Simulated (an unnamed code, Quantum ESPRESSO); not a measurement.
# Screening and band shifts of Cl-SiSi-Cl chair, 1 layer, part 2 of 6

Aim: how Cl-SiSi-Cl chair, 1 layer screens a field along its normal, and what the field does to its bands.

Quantum ESPRESSO 7.5; plane-wave DFT, PBEsol, GBRV ultrasoft pseudopotentials; geometry and cross-check by the unnamed code with PAW datasets.

So far: The starting structure; Relaxation with the unnamed code.

### 3. SCF with pw.x: no field

The zero-field run is the reference. tefield and dipfield are on already, so that all runs share k-points and boundary.

Level of this step: plane-wave DFT, PBEsol, GBRV ultrasoft pseudopotentials (Quantum ESPRESSO 7.5).

f0.in reads:

```
&control
  prefix = 'f0'
  outdir = './out'
  pseudo_dir = './pseudo'
  calculation = 'scf'
  tprnfor = .true.
  tefield = .true.
  dipfield = .true.
/
&system
  ibrav = 0
  nat = 4
  ntyp = 2
  ecutwfc = 40
  ecutrho = 200
  occupations = 'smearing'
  smearing = 'fd'
  degauss = 0.004
  edir = 3
  emaxpos = 0.97
  eopreg = 0.04
  eamp = 0.0
/
&electrons
  conv_thr = 1e-09
  mixing_beta = 0.4
  electron_maxstep = 120
  mixing_mode = 'plain'
/
ATOMIC_SPECIES
  Cl  35.4500  cl_pbesol_v1.4.uspp.F.UPF
  Si  28.0850  si_pbesol_v1.uspp.F.UPF
CELL_PARAMETERS angstrom
  3.94319777144472 0.00000000000000 0.00000000000000
  -1.97159888572236 3.41490944221731 0.00000000000000
  0.00000000000000 0.00000000000000 22.00000000000000
ATOMIC_POSITIONS crystal
  Cl  0.666666666667 0.333333333333 0.389013454567
  Si  0.666666666667 0.333333333333 0.483568608863
  Si  0.333333333333 0.666666666667 0.516431392993
  Cl  0.333333333333 0.666666666667 0.610986543576
K_POINTS automatic
  12 12 1 0 0 0
```

Command:

```sh
OMP_NUM_THREADS=1 mpirun -n 4 pw.x -nk 4 -in f0.in > f0.out
```

What it wrote:

```text
Program PWSCF v.7.5 starts
[citation notice left out]

     Parallel version (MPI & OpenMP), running on       4 processor cores
     Number of MPI processes:                 4
     Threads/MPI process:                     1

     MPI processes distributed on     1 nodes
[...]
Current dimensions of program PWSCF are:
     Max number of different atomic species (ntypx) = 10
     Max number of k-points (npk) =  40000
     Max angular momentum in pseudopotentials (lmaxx) =  4
     Presently no symmetry can be used with electric field

     K-points division:     npool     =       4
     Subspace diagonalization in iterative solution of the eigenvalue problem:
     a serial algorithm will be used

     G-vector sticks info
     --------------------
     sticks:   dense  smooth     PW     G-vecs:    dense   smooth      PW
     Sum         757     595    199                95407    68081   12533

     Using Slab Decomposition

     bravais-lattice index     =            0
     lattice parameter (alat)  =       7.4516  a.u.
     unit-cell volume          =    1999.1576 (a.u.)^3
     number of atoms/cell      =            4
     number of atomic types    =            2
     number of electrons       =        22.00
     number of Kohn-Sham states=           15
     kinetic-energy cutoff     =      40.0000  Ry
     charge density cutoff     =     200.0000  Ry
     scf convergence threshold =      1.0E-09
     mixing beta               =       0.4000
     number of iterations used =            8  plain     mixing
     Exchange-correlation= SLA  PW   PSX  PSC
                           (   1   4  10   8   0   0   0)

     celldm(1)=   7.451564  celldm(2)=   0.000000  celldm(3)=   0.000000
     celldm(4)=   0.000000  celldm(5)=   0.000000  celldm(6)=   0.000000

     crystal axes: (cart. coord. in units of alat)
               a(1) = (   1.000000   0.000000   0.000000 )
               a(2) = (  -0.500000   0.866025   0.000000 )
               a(3) = (   0.000000   0.000000   5.579228 )

     reciprocal axes: (cart. coord. in units 2 pi/alat)
               b(1) = (  1.000000  0.577350 -0.000000 )
               b(2) = (  0.000000  1.154701  0.000000 )
               b(3) = (  0.000000 -0.000000  0.179236 )

     PseudoPot. # 1 for Cl read from file:
     ./pseudo/cl_pbesol_v1.4.uspp.F.UPF
     Pseudo is Ultrasoft + core correction, Zval =  7.0
     Generated by new atomic code, or converted to UPF format
     Using radial grid of  909 points,  6 beta functions with:
                l(1) =   0
                l(2) =   0
                l(3) =   1
                l(4) =   1
                l(5) =   2
                l(6) =   2
     Q(r) pseudized with  8 coefficients,  rinner =    1.300   1.300   1.300
                                                       1.300   1.300

     PseudoPot. # 2 for Si read from file:
     ./pseudo/si_pbesol_v1.uspp.F.UPF
     Pseudo is Ultrasoft + core correction, Zval =  4.0
     Generated by new atomic code, or converted to UPF format
     Using radial grid of  899 points,  6 beta functions with:
                l(1) =   0
                l(2) =   0
                l(3) =   1
                l(4) =   1
                l(5) =   2
                l(6) =   2
     Q(r) pseudized with  8 coefficients,  rinner =    0.900   0.900   0.900
                                                       0.900   0.900

     atomic species   valence    mass     pseudopotential
     Cl                7.00    35.45000     Cl( 1.00)
     Si                4.00    28.08500     Si( 1.00)

     No symmetry found

   Cartesian axes

     site n.     atom                  positions (alat units)
         1        Cl     tau(   1) = (   0.5000000   0.2886751   2.1703948  )
         2        Si     tau(   2) = (   0.5000000   0.2886751   2.6979396  )
         3        Si     tau(   3) = (  -0.0000000   0.5773503   2.8812886  )
         4        Cl     tau(   4) = (  -0.0000000   0.5773503   3.4088333  )

     number of k points=    74  Fermi-Dirac smearing, width (Ry)=  0.0040
                       cart. coord. in units 2pi/alat
        k(    1) = (   0.0000000   0.0000000   0.0000000), wk =   0.0138889
        k(    2) = (   0.0000000   0.0962250   0.0000000), wk =   0.0277778
        k(    3) = (   0.0000000   0.1924501   0.0000000), wk =   0.0277778
        k(    4) = (   0.0000000   0.2886751   0.0000000), wk =   0.0277778
        k(    5) = (   0.0000000   0.3849002   0.0000000), wk =   0.0277778
        k(    6) = (   0.0000000   0.4811252   0.0000000), wk =   0.0277778
        k(    7) = (   0.0000000  -0.5773503   0.0000000), wk =   0.0138889
        k(    8) = (   0.0833333   0.0481125   0.0000000), wk =   0.0277778
        k(    9) = (   0.0833333   0.1443376   0.0000000), wk =   0.0277778
        k(   10) = (   0.0833333   0.2405626   0.0000000), wk =   0.0277778
[...]
k(   74) = (  -0.5000000  -0.8660254   0.0000000), wk =   0.0138889

     Dense  grid:    95407 G-vectors     FFT dimensions: (  36,  36, 192)

     Smooth grid:    68081 G-vectors     FFT dimensions: (  30,  30, 180)

     Initial potential from superposition of free atoms

     starting charge      21.9987, renormalised to      22.0000

     negative rho (up, down):  2.956E-02 0.000E+00

     Adding external electric field

     Computed dipole along edir(3) :
        Dipole                0.0000 Ry au,          0.0000 Debye
        Dipole field          0.0000 Ry au,

        Potential amp.       -0.0000 Ry
        Total length         39.9110 bohr

     Starting wfcs are   16 randomized atomic wfcs

     Self-consistent Calculation

     iteration #  1     ecut=    40.00 Ry     beta= 0.40
     Davidson diagonalization with overlap
     ethr =  1.00E-02,  avg # of iterations =  3.6

     Threshold (ethr) on eigenvalues was too large:
     Diagonalizing with lowered threshold

     Davidson diagonalization with overlap
     ethr =  3.68E-04,  avg # of iterations =  2.9

     negative rho (up, down):  2.968E-02 0.000E+00

     Adding external electric field

     Computed dipole along edir(3) :
        Dipole                0.0001 Ry au,          0.0001 Debye
        Dipole field          0.0000 Ry au,

        Potential amp.       -0.0000 Ry
        Total length         39.9110 bohr

     total energy              =     -85.71886694 Ry
     estimated scf accuracy    <       0.08396362 Ry

     iteration #  2     ecut=    40.00 Ry     beta= 0.40
[...]
negative rho (up, down):  2.935E-02 0.000E+00

[...]
Dipole               -0.0001 Ry au,         -0.0002 Debye
[...]
total energy              =     -85.71718837 Ry
     estimated scf accuracy    <       0.02135011 Ry

     iteration #  3     ecut=    40.00 Ry     beta= 0.40
[...]
negative rho (up, down):  2.915E-02 0.000E+00

[...]
Dipole                0.0001 Ry au,          0.0002 Debye
[...]
total energy              =     -85.71853764 Ry
     estimated scf accuracy    <       0.00217151 Ry

     iteration #  4     ecut=    40.00 Ry     beta= 0.40
[...]
negative rho (up, down):  2.889E-02 0.000E+00

[...]
Dipole               -0.0002 Ry au,         -0.0005 Debye
[...]
total energy              =     -85.71879000 Ry
     estimated scf accuracy    <       0.00034995 Ry

     iteration #  5     ecut=    40.00 Ry     beta= 0.40
[...]
negative rho (up, down):  2.888E-02 0.000E+00

[...]
Dipole                0.0004 Ry au,          0.0010 Debye
[...]
total energy              =     -85.71885144 Ry
     estimated scf accuracy    <       0.00004175 Ry

     iteration #  6     ecut=    40.00 Ry     beta= 0.40
[...]
negative rho (up, down):  2.883E-02 0.000E+00

[...]
Dipole               -0.0009 Ry au,         -0.0023 Debye
[...]
total energy              =     -85.71886661 Ry
     estimated scf accuracy    <       0.00000419 Ry

     iteration #  7     ecut=    40.00 Ry     beta= 0.40
[...]
negative rho (up, down):  2.882E-02 0.000E+00

[...]
Dipole                0.0001 Ry au,          0.0001 Debye
[...]
total energy              =     -85.71886748 Ry
     estimated scf accuracy    <       0.00000155 Ry

     iteration #  8     ecut=    40.00 Ry     beta= 0.40
[...]
negative rho (up, down):  2.881E-02 0.000E+00

[...]
Dipole                0.0000 Ry au,          0.0001 Debye
[...]
total energy              =     -85.71886744 Ry
     estimated scf accuracy    <       0.00000039 Ry

     iteration #  9     ecut=    40.00 Ry     beta= 0.40
[...]
negative rho (up, down):  2.880E-02 0.000E+00

[...]
Dipole               -0.0000 Ry au,         -0.0000 Debye
[...]
total energy              =     -85.71886758 Ry
     estimated scf accuracy    <       0.00000003 Ry

     iteration # 10     ecut=    40.00 Ry     beta= 0.40
[...]
negative rho (up, down):  2.880E-02 0.000E+00

[...]
Dipole                0.0000 Ry au,          0.0000 Debye
[...]
total energy              =     -85.71886758 Ry
     estimated scf accuracy    <       0.00000003 Ry

     iteration # 11     ecut=    40.00 Ry     beta= 0.40
[...]
negative rho (up, down):  2.880E-02 0.000E+00

[...]
Dipole               -0.0000 Ry au,         -0.0001 Debye
[...]
End of self-consistent calculation

          k = 0.0000 0.0000 0.0000 (  8573 PWs)   bands (ev):

   -18.4313 -18.2856 -12.8413  -8.7610  -6.7940  -5.5182  -5.5182  -5.2173
    -5.2173  -2.7953  -2.7953  -1.6293   0.3349   0.6536   0.6536

          k = 0.0000 0.0962 0.0000 (  8575 PWs)   bands (ev):

   -18.4162 -18.2754 -12.7781  -8.7574  -6.8077  -5.7174  -5.5661  -5.2888
    -5.2323  -3.2864  -2.8986  -1.3012   0.4019   0.8067   0.9182

          k = 0.0000 0.1925 0.0000 (  8583 PWs)   bands (ev):

   -18.3743 -18.2476 -12.5900  -8.7642  -6.8585  -6.2231  -5.6906  -5.4704
    -5.2761  -4.0469  -3.1275  -0.9437   0.1536   1.6069   1.6988

          k = 0.0000 0.2887 0.0000 (  8577 PWs)   bands (ev):

   -18.3151 -18.2101 -12.2829  -8.8475  -7.0171  -6.7665  -5.8496  -5.6788
    -5.3390  -4.6969  -3.3641  -0.8756   0.0688   2.2938   2.5023

          k = 0.0000 0.3849 0.0000 (  8571 PWs)   bands (ev):

   -18.2528 -18.1738 -11.8730  -9.1292  -7.3860  -6.9791  -5.9986  -5.8409
    -5.4029  -5.1739  -3.5502  -1.0414   0.2393   1.7948   3.2523

          k = 0.0000 0.4811 0.0000 (  8525 PWs)   bands (ev):

   -18.2035 -18.1498 -11.4137  -9.6048  -7.5777  -7.0915  -6.1024  -5.9311
    -5.4667  -5.4496  -3.6658  -1.1981   0.4846   1.3132   3.5384

[...]
the Fermi energy is    -2.1836 ev

!    total energy              =     -85.71886757 Ry
     estimated scf accuracy    <          5.2E-10 Ry
     smearing contrib. (-TS)   =      -0.00000005 Ry
     internal energy E=F+TS    =     -85.71886752 Ry

     The total energy is F=E-TS. E is the sum of the following terms:
     one-electron contribution =    -418.54306643 Ry
     hartree contribution      =     213.17762852 Ry
     xc contribution           =     -27.14729989 Ry
     ewald contribution        =     146.79387028 Ry
     electric field correction =       0.00000000 Ry

     convergence has been achieved in  11 iterations

     negative rho (up, down):  2.880E-02 0.000E+00

     Forces acting on atoms (cartesian axes, Ry/au):

     atom    1 type  1   force =    -0.00000003   -0.00000005    0.00803439
     atom    2 type  2   force =    -0.00000000    0.00000003   -0.00243505
     atom    3 type  2   force =    -0.00000001   -0.00000000    0.00243272
     atom    4 type  1   force =     0.00000004    0.00000003   -0.00803206

     Total force =     0.011871     Total SCF correction =     0.000051

[...]
=------------------------------------------------------------------------------=
   JOB DONE.
=------------------------------------------------------------------------------=
[key lines of the parts left out:]
Dipole field         -0.0000 Ry au,
```

Numbers from this step:

| Item | Value |
| --- | --- |
| free energy | -1166.2646 eV |
| Fermi energy | -2.184 eV |
| dipole along the normal | -2.08e-5 e·Å |
| valence top, on the run's zero | -2.795 eV |
| conduction bottom, on the run's zero | -1.629 eV |
| gap by band count | 1.166 eV |

The run needed 11 iterations to bring the estimated error under 1e-09 Ry; the largest force on any atom, held or free, is 0.21 eV/Å.

### 4. Electrostatic potential

plot_num = 11 writes the bare and Hartree potential. It leaves out exchange and correlation, which fade slowly, so it flattens close to the surface.

f0.pot.in reads:

```
&inputpp
  prefix = 'f0'
  outdir = './out'
  filplot = 'f0.pot.dat'
  plot_num = 11
/
```

Command:

```sh
OMP_NUM_THREADS=1 mpirun -n 4 pp.x -in f0.pot.in > f0.pot.out
```

Read from the output:

* slope of the potential above: 7.94e-6 eV/Å
* upper vacuum line continued to the top atoms, over the valence top: 5.824 eV
* slope of the potential below: -6.76e-6 eV/Å
* lower vacuum line continued to the bottom atoms, over the valence top: 5.824 eV
* vacuum level at the upper face over the valence top of the mesh: 5.824 eV
* vacuum level at the lower face over the valence top of the mesh: 5.824 eV

The vacuum is flat to 0.1 meV/Å, so its level is well defined. Inside the slab the curve depends on the local part of the pseudopotentials; only the vacuum level has a meaning of its own.

(Part 2 of 6 ends here.)

[Logs are printed without paths, hosts, clocks, repeated set-up lines and the standing remarks that a program may print on its own settings, such as how far it seeks lower states.]

[Hosts, paths, dates, database ids (printed as entryN), source tags and the programs' standing remarks are cut or masked in the printed files.]

[Maps of the electrostatic potential energy from the unnamed code leave out the sawtooth potential of an applied field or a dipole correction, so their vacuum need not be flat; planar profiles and work functions include it.]
